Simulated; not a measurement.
# Glassy 69GeO2-31ZnO (mol %) (78 atoms): where an added charge goes, part 2 of 4

Aim: add and remove one electron in glassy 69GeO2-31ZnO (mol %) (78 atoms), with atoms held and relaxed, and read trapping energy and localisation.

Kohn-Sham DFT, PBE, PAW (set soft_1), plane waves.

The cell: 20 Ge, 9 Zn and 49 O. The quench rate of 20 K/ps far exceeds what a furnace or splat quench reaches. The network of bonds at the start is that of the classical potential that made the cell. The Brillouin zone is sampled at Γ only, in a cell whose shortest periodic width is 10 Å.

So far. Step 2 (Single point at the start): The r.m.s. force at the start is 1.1 eV/Å. Step 3 (Relaxation): The relaxation converged after 12 steps, 8.08 eV below its start, with a largest force component of 0.038 eV/Å.

### 4. Single point at the relaxed geometry

The electronic structure is read at the final geometry, in a run of its own.

Input file input.yaml:

```yaml
crystal:
  lattice:
    - [10.46827, 0.0, 0.0]
    - [0.0, 10.46827, 0.0]
    - [0.0, 0.0, 10.46827]
  atoms:
    - { symbol: Ge, position: [0.42015, 0.05792, 0.31475] }
    - { symbol: Ge, position: [0.78796, 0.38037, 0.63962] }
    - { symbol: Ge, position: [0.52907, 0.34021, 0.82803] }
    - { symbol: Ge, position: [0.62382, 0.01019, 0.53118] }
    - { symbol: Ge, position: [0.19071, 0.0423, 0.52571] }
    - { symbol: Ge, position: [0.10918, 0.95295, 0.19518] }
    [... 66 atom lines left out ...]
    - { symbol: O, position: [0.75776, 0.35095, 0.2117] }
    - { symbol: O, position: [0.15885, 0.22119, 0.93785] }
    - { symbol: O, position: [0.51436, 0.97655, 0.19689] }
    - { symbol: O, position: [0.03504, 0.79722, 0.19293] }
    - { symbol: O, position: [0.67516, 0.12776, 0.04858] }
    - { symbol: O, position: [0.75106, 0.38035, 0.47264] }
kpoints:
  mp_grid: { grid: [1, 1, 1] }
hamiltonian:
  xc: pbe
  pseudopotentials: { kind: paw, paw: { folder: soft_1 } }
scf:
  occupations: { method: gaussian, width: 0.05 }
output:
  forces: true
  stress: true
  populations: intrinsic
  dos:
    method: { smearing: { sigma: 0.1 } }
    de: 0.1
    projected: { site_lists: { Ge: [Ge], O: [O], Zn: [Zn] } }
  eigenvalues: true
  write_density: true
  write_potential: true
  volumetric_format: npy
```

The run is started by

```console
dft run input.yaml --threads 4 --pin off --max-ram 8192MiB --backend cpu --events-out ev --progress --plain --runs-dir out
```

Numbers of over 12 decimals in the logs are rounded to 6 here.

The program printed:

```text
[...]
Crystal: 78 atoms, lattice volume = 1147.162 Å³
Basis set: ecut = 420 eV, 22335 PW (Γ), exchange–correlation on 144×144×144 points (8 copies of the dense FFT grid, shifted against one another)
Bands: 419, of which v1, the nominal top of the filled ones, is band 341 counted from 1 (340 counted from 0)
Symmetry: 1 space group operations
[...]
k-points: 1
[...]
SCF iter   1: F=—  HF=-143592.378404 eV  |F-HF|=—  |Δ(HF+E_count)|=         —  Δρ=9.95e-2  dr2=8.13e1  ethr=3.10e-3  ⟨swp⟩=6.0  Hψ=1690  notcnv=0
[...]
SCF iter  14: F=-143568.043647 eV  HF=-143568.043647 eV  |F-HF|=1.35e-8  |Δ(HF+E_count)|=   2.44e-8  Δρ=9.98e-7  dr2=1.20e-8  ethr=1.47e-11  ⟨swp⟩=9.0  Hψ=2540  notcnv=0
SCF 1 converged in 14 iterations: F = -143568.043647 eV  dr2 = 1.20e-8
[...]
SCF converged after 14 iterations
Free energy (F): -143568.043647 eV
[...]
Internal energy: -143568.043647 eV  (E = F + TS)
E sigma→0 (E₀):  -143568.043647 eV
Fermi energy:    4.827719 eV
[...]
--- Forces (eV/Å), atoms counted from 1 ---
  atom   1  Ge     0.00447478     0.00621793    -0.02108026
  atom   2  Ge     0.00965653     0.02666740    -0.02485945
  atom   3  Ge     0.02072002     0.01333443     0.01638235
  atom   4  Ge     0.02308862     0.00942823    -0.02627260
  atom   5  Ge    -0.01259714    -0.00772909    -0.02139866
  atom   6  Ge    -0.00833279    -0.00646553     0.01153069
  atom   7  Ge    -0.00387776    -0.00459838    -0.01536009
  atom   8  Ge    -0.00548493     0.01841505     0.01575209
  atom   9  Ge    -0.01413007     0.00430514    -0.02939739
  atom  10  Ge     0.00307080     0.00384954    -0.01701366
  atom  11  Ge    -0.00202292     0.00115882     0.00955895
  atom  12  Ge     0.00679405     0.00339642     0.00250192
  atom  13  Ge    -0.01450870    -0.00547595    -0.01099319
  atom  14  Ge     0.00707479     0.00728172    -0.01649403
[...]
atom  77  O     -0.00340192    -0.01087666    -0.00182492
  atom  78  O     -0.00152392    -0.00334049     0.00915635
  max |Σ_I F_I| component: 1.10e-5 eV/Å
--- Stress (GPa, compression-positive) ---
       -2.644196       0.856451      -0.153073
        0.856451      -0.773320      -0.294845
       -0.153073      -0.294845      -0.483140
  P = ⅓ Tr σ = -1.3002 GPa (-13.002 kbar)
--- Band table (eV) ---
[...]
--- intrinsic populations: 78 sites ---
  site symbol       q [e]
     0     Ge     12.5516
     1     Ge     12.5667
     2     Ge     12.5316
[...]
77      O      7.0738
  spilling = 0.000000 (of n_electrons = 682.000000)
```

Run time: 13 s. Hardware: 4 threads of Intel Xeon Platinum 8559C (Emerald Rapids), shared host; peak memory 1.7 GiB.

Numbers from this run:

```
free energy                                      : -143568.0436 eV
free energy per atom                             : -1840.6159 eV/atom
SCF cycles                                       : 14
pressure                                         : -1.3 GPa
r.m.s. force component                           : 0.01065 eV/Å
longest force                                    : 0.04469 eV/Å
Fermi energy                                     : 4.828 eV
gap (highest filled to lowest empty level) : 1.701 eV
```

Intrinsic-atomic-orbital charges by element and coordination:

```csv
element,coordination,atoms,mean charge (e),spread,least,most
Ge,all,20,1.44,0.0278,1.38,1.49
Ge,4,17,1.44,0.0274,1.38,1.49
Ge,5,3,1.41,0.0174,1.39,1.43
O,all,49,-0.861,0.126,-1.07,-0.727
O,2,30,-0.782,0.0688,-0.997,-0.727
O,3,18,-0.982,0.0878,-1.07,-0.844
O,4,1,-1.06,0,-1.06,-1.06
Zn,all,9,1.49,0.0096,1.48,1.51
Zn,3,1,1.49,0,1.49,1.49
Zn,4,8,1.49,0.01,1.48,1.51
```

States in the cell by windows of 1 eV, zero at the Fermi level; the larger projections on atomic orbitals stand beside the total:

```csv
from (eV),to (eV),total,O p,Zn d,Ge p,Ge s
-14,-11,0.0,0.0,0.0,0.0,0.0
-11,-10,3.1,1.5,0.0,0.1,1.3
-10,-9,11.4,5.8,0.2,0.5,4.0
-9,-8,10.6,5.6,0.4,0.6,3.0
-8,-7,13.4,7.2,1.2,1.1,2.5
-7,-6,44.0,18.7,19.2,4.2,0.4
-6,-5,74.4,22.7,44.8,4.7,0.3
-5,-4,40.4,20.8,13.3,3.1,0.4
-4,-3,53.0,41.2,4.5,3.4,0.4
-3,-2,70.4,63.6,2.9,1.4,0.2
-2,-1,58.5,54.0,2.5,0.6,0.1
-1,0,4.8,4.5,0.2,0.0,0.0
0,1,1.8,0.3,0.0,0.0,0.6
1,2,0.2,0.0,0.0,0.0,0.1
2,3,5.8,1.6,0.0,0.5,1.9
3,4,15.4,4.3,0.0,1.8,5.0
4,5,16.7,4.2,0.0,2.7,3.9
```

Between -26 and -14 eV lie 298 more states.

The levels nearest the highest filled one (over half full), pooled over k-points and spins:

```csv
level less the highest filled one (eV),occupation
-0.415,2
-0.373,2
-0.233,2
-0.198,2
-0.185,2
0,2
1.70,0
3.36,0
3.63,0
3.74,0
3.91,0
4.01,0
```

Valence density in the bc plane at fractional x = 0.637, with atoms of Ge and Zn and O within 0.2 Å of it. It is the smooth field of the valence electrons, not physical close to the nuclei.

Values in e/Å³, 13 rows by 16 columns, each cell a mean:
```
 0  0  0  0  0  4  4  0  0  0  0  7  4  0  0  0
 0  0  0  0  0  1  1  0  0  0  1  3  1  0  0  0
 0  0  0  0  0  0  0  0  0  0  1  4  1  0  0  0
 1  0  0  0  2  5  1  0  0  0  0  0  0  0  0  0
 1  0  0  0  1  3  0  0  0  1  1  0  0  0  0  0
11  1  0  0  0  0  0  0  0  2  5  1  0  0  0  3
 9  1  0  0  0  0  0  0  0  0  1  1  0  1  1  2
 0  0  0  1  7  3  0  0  0  0  1  1  0  0  0  0
 0  0  0  1 12  4  0  0  0  0  3  2  0  0  0  0
 0  0  0  0  0  0  0  1  5  1  3  2  0  0  0  0
 2  0  0  0  0  0  0  3 16  1  0  0  0  0  0  2
 1  1  1  0  0  0  0  0  0  0  0  0  0  0  0  1
 0  2  3  0  0  1  1  0  0  1  1  8  4  1  0  0
```
Columns run along b (10.5 Å), rows up along c (10.5 Å). Atoms in or near the plane, at fractional coordinates: Ge at (0.01, 0.53), Ge at (0.73, 0.99), Zn at (0.52, 0.20), Zn at (0.29, 0.37), O at (0.37, 0.96), O at (0.67, 0.30), O at (0.64, 0.58), O at (0.32, 0.70), O at (0.71, 0.82).

Electrostatic potential energy in the bc plane at fractional x = 0.637, with atoms of Ge and Zn and O within 0.2 Å of it. With pseudopotentials it is smooth inside the atoms' cores, unlike the true potential.

Values in eV, 13 rows by 16 columns, each cell a mean:
```
 11  11  10   9   6 -25 -27   7  11   8  -4 -16 -16   1   9  10
 11  11  10   9   6   1   2   9  10  10   0 -20  -2   8  10  11
 11  11  10   9   6   1   5   8   9   9  -6 -28  -2  10  11  11
  6  10  11  10 -13 -29   1   9   9   7   2   2   8  10  11  10
 -2   6  10  10  -2 -14   6   9  10   4  -6   5   8   9   8   3
-16  -9   6   9  10   9  10  10  11 -11 -32  -2   8   9   3 -15
-16  -8   6   7   5   7   9  11  10   5  -9 -11  -1   5   1 -14
  2   5   6  -6 -29 -21   5  10  10   7  -7 -15  -3   6   7   5
  9   9   8 -10 -34 -27   3   7   7   5 -22 -15   7  10  11  10
  3   7   8   6   1   4   6 -13 -26  -9 -17  -8  11  10   8   4
-16  -1   8   8   8   8   6 -24 -36 -18   8  10  10   8   0 -15
-14  -5  -3   6   4   5   7   3  -3   3   5   2   3   6   1 -14
  5  -8 -18   4   2  -6  -4  10  10   5  -6 -16 -16  -1   6   5
```
Columns run along b (10.5 Å; values clipped at the 3rd and 97th percentile), rows up along c (10.5 Å). Atoms in or near the plane, at fractional coordinates: Ge at (0.01, 0.53), Ge at (0.73, 0.99), Zn at (0.52, 0.20), Zn at (0.29, 0.37), O at (0.37, 0.96), O at (0.67, 0.30), O at (0.64, 0.58), O at (0.32, 0.70), O at (0.71, 0.82).

The highest filled and lowest empty levels differ by 1.70 eV (at Γ alone); a semilocal functional tends to put such gaps too low. In a disordered cell it changes from sample to sample, and tail or defect levels can set it. Mean intrinsic-atomic-orbital charges: Ge +1.44, O -0.86, Zn +1.49 e. The largest share in the top eV of filled states is O p (93 % of the projected weight), and in the lowest eV of empty states Ge s (36 % of the projected weight).

### 5. An extra electron, atoms held

The electron count changes by one with the atoms held: a vertical process, on a uniform background, with spin and a narrow Fermi–Dirac smearing. Its energy against the neutral cell hangs on the program's zero of potential.

Input file input.yaml:

```yaml
crystal:
  lattice:
    - [10.46827, 0.0, 0.0]
    - [0.0, 10.46827, 0.0]
    - [0.0, 0.0, 10.46827]
  atoms:
    [... the 78 atom lines of step 4 ...]
total_charge: -1
kpoints:
  mp_grid: { grid: [1, 1, 1] }
hamiltonian:
  xc: pbe
  pseudopotentials: { kind: paw, paw: { folder: soft_1 } }
scf:
  occupations: { method: fermi_dirac, width: 0.01 }
  lower_state_search: "off"
output:
  forces: true
  stress: true
  populations: true
  dos:
    method: { smearing: { sigma: 0.08 } }
    de: 0.1
    projected: { site_lists: { Ge: [Ge], O: [O], Zn: [Zn] } }
  eigenvalues: true
  write_density: true
  write_potential: true
  volumetric_format: npy
magnetization:
  spin_polarized: true
  initial_magnetization: 1
```

The program printed:

```text
[...]
Crystal: 78 atoms, lattice volume = 1147.162 Å³
Basis set: ecut = 420 eV, 22335 PW (Γ), exchange–correlation on 144×144×144 points (8 copies of the dense FFT grid, shifted against one another)
Bands: 420, of which v1, the nominal top of the filled ones, is band 342 counted from 1 (341 counted from 0)
Symmetry: 1 space group operations
[...]
k-points: 1
[...]
Starting moments: Σ|m| = 1 μB on 78 of 78 sites
[...]
SCF iter   1: F=—  HF=-143584.144669 eV  |F-HF|=—  |Δ(HF+E_count)|=         —  Δρ=4.84e-2 (↑4.66e-2 ↓4.84e-2)  dr2=7.67e1  dr2_m=1.61e-2  M=1.000 μB ∫|m|=1.037 μB  β_m=1.00  ethr=3.10e-3  ⟨swp⟩=6.0  Hψ=3386  notcnv=0
[...]
spin=Collinear: Resta preconditioning applied to the charge; magnetization (m = ρ↑ − ρ↓) channel mixes plain (no charge-response kernel on spin).
SCF iter   2: F=—  HF=-143568.647660 eV  |F-HF|=—  |Δ(HF+E_count)|=         —  Δρ=2.75e-2 (↑2.74e-2 ↓2.75e-2)  dr2=2.53e1  dr2_m=1.29e-3  M=0.737 μB ∫|m|=0.810 μB  β_m=0.30  ethr=3.10e-3  ⟨swp⟩=2.0  Hψ=1348  notcnv=0  defer=144
[...]
SCF iter   8: F=—  HF=-143562.369125 eV  |F-HF|=—  |Δ(HF+E_count)|=   2.81e-3  Δρ=2.85e-4 (↑2.85e-4 ↓2.84e-4)  dr2=2.44e-3  dr2_m=1.62e-4  M=0.551 μB ∫|m|=0.621 μB  β_m=0.30  ethr=1.14e-6  ⟨swp⟩=2.0  Hψ=1252  notcnv=0  defer=140
[...]
spin-set hold released at iteration 8 (site moments contracting): the magnetisation degrees of freedom join the quasi-Newton model from the next iteration; the mixer history was flushed
SCF iter   9: F=—  HF=-143562.370782 eV  |F-HF|=—  |Δ(HF+E_count)|=   1.66e-3  Δρ=2.21e-4 (↑2.17e-4 ↓2.21e-4)  dr2=1.52e-3  dr2_m=1.00e-4  M=0.540 μB ∫|m|=0.609 μB  β_m=0.65  ethr=3.57e-7  ⟨swp⟩=2.0  Hψ=702  notcnv=0  defer=140
SCF iter  10: F=—  HF=-143562.373821 eV  |F-HF|=—  |Δ(HF+E_count)|=   3.04e-3  Δρ=6.01e-5 (↑6.01e-5 ↓5.17e-5)  dr2=1.19e-4  dr2_m=1.39e-5  M=0.488 μB ∫|m|=0.550 μB  β_m=0.76  ethr=2.23e-7  ⟨swp⟩=2.0  Hψ=1102  notcnv=0  defer=140
[...]
SCF iter  20: F=-143562.375238 eV  HF=-143562.375238 eV  |F-HF|=1.26e-8  |Δ(HF+E_count)|=   1.25e-7  Δρ=9.80e-7 (↑7.93e-7 ↓9.80e-7)  dr2=2.56e-8  dr2_m=1.73e-9  M=0.220 μB ∫|m|=0.246 μB  β_m=0.76  ethr=4.20e-12  ⟨swp⟩=6.5  Hψ=5320  notcnv=0
SCF iter  21: F=-143562.375238 eV  HF=-143562.375238 eV  |F-HF|=8.44e-10  |Δ(HF+E_count)|=   1.93e-8  Δρ=3.72e-7 (↑3.04e-7 ↓3.72e-7)  dr2=3.75e-9  dr2_m=4.19e-10  M=0.215 μB ∫|m|=0.241 μB  ethr=3.75e-12  ⟨swp⟩=7.0  Hψ=5364  notcnv=0
SCF 1 converged in 21 iterations: F = -143562.375238 eV  dr2 = 3.75e-9
[...]
SCF converged after 21 iterations
Magnetization: 0.2152 μB (341.6076 up, 341.3924 down)
Absolute magnetization: 0.2304 μB (∫|ρ↑−ρ↓|, with the PAW one-centre terms)
[...]
Per-site moments (μB) at R_I (Å): [(0.00150042, 0.728854), (0.0010687, 0.738193), (0.00164034, 0.731809), (0.000832813, 0.721017), (0.00129677, 0.732097), [...]
Free energy (F): -143562.375238 eV
[...]
Internal energy: -143562.361842 eV  (E = F + TS)
E sigma→0 (E₀):  -143562.368540 eV
Entropy (-TS):   -0.013396 eV (-0.172 meV/atom)
Fermi energy:    5.685660 eV
[...]
Σ components = -143562.375238   (vs F -143562.375238, Δ=0.00e0)
--- Forces (eV/Å), atoms counted from 1 ---
  atom   1  Ge    -0.02411206    -0.04871490    -0.02672554
  atom   2  Ge    -0.02723872    -0.02285670    -0.00386045
  atom   3  Ge     0.01956147     0.12285103     0.03521917
  atom   4  Ge     0.04280549     0.08831367    -0.03368013
[...]
atom  78  O      0.00036820     0.02901621    -0.02648406
  max |Σ_I F_I| component: 7.62e-6 eV/Å
--- Stress (GPa, compression-positive) ---
       -1.798503       0.839068      -0.126431
        0.839068      -0.148405      -0.250272
       -0.126431      -0.250272       0.314788
  P = ⅓ Tr σ = -0.5440 GPa (-5.440 kbar)
--- Band table (eV) ---
[...]
--- Löwdin populations: 78 sites ---
  site symbol       q [e]    m [muB]
     0     Ge     12.5544     0.0058
     1     Ge     12.5614     0.0040
     2     Ge     12.5354     0.0066
[...]
77      O      6.9808     0.0015
  spilling = 0.006645 (of n_electrons = 683.000000)
```

The job ended after 35 s (4 threads; peak memory 2.7 GiB; 2.3 min of CPU time).

An extra electron, atoms held: the energy stands 5.67 eV above that of the reference, with a moment of 0.22 μB. An odd electron should give 1 μB; this run ended with the carrier shared between both spins.

The levels nearest the highest filled one (over half full), pooled over k-points and spins:

```csv
level less the highest filled one (eV),occupation
-1.89,1
-1.71,1
-1.71,1
0,0.608
0.0087,0.392
1.68,0
1.69,0
1.93,0
```

Spin density in the bc plane at fractional x = 0.637, with atoms of Ge and Zn and O within 0.2 Å of it.

Ten even steps from '_' (-1.10 × 1e-3 e/Å³) to '@' (6.64 × 1e-3 e/Å³), each cell a mean:
```
..................==%%::..............::..__..::..........
..................--**::..................................
........................................::::..............
......................................--@@##..............
......................................::==--..............
..................::::....................................
................::##%%::..................................
..................--==::..................................
..........................................................
::::::::............................::==::............::::
__..::::..............................--::............::..
__..::::..................................................
::::..........::........................................::
............::::..........................................
..........................................................
....................................::--..................
............::::....................==++::................
..........................................................
....................................................::::::
::::..............................................::::--::
::::......................::......................::::--::
::::............::::......................::::......::::--
::......................................::::::..........::
..........................................__..............
```
Columns run along b (10.5 Å), rows up along c (10.5 Å). Atoms in or near the plane, at fractional coordinates: Ge at (0.01, 0.53), Ge at (0.73, 0.99), Zn at (0.52, 0.20), Zn at (0.29, 0.37), O at (0.37, 0.96), O at (0.67, 0.30), O at (0.64, 0.58), O at (0.32, 0.70), O at (0.71, 0.82).

[end of part 2 of 4]

[Logs are printed without paths, hosts, clocks, repeated set-up lines and the standing remarks that a program may print on its own settings, such as how far it seeks lower states.]

[Hosts, paths, dates, database ids (printed as entryN), source tags and the programs' standing remarks are cut or masked in the printed files.]
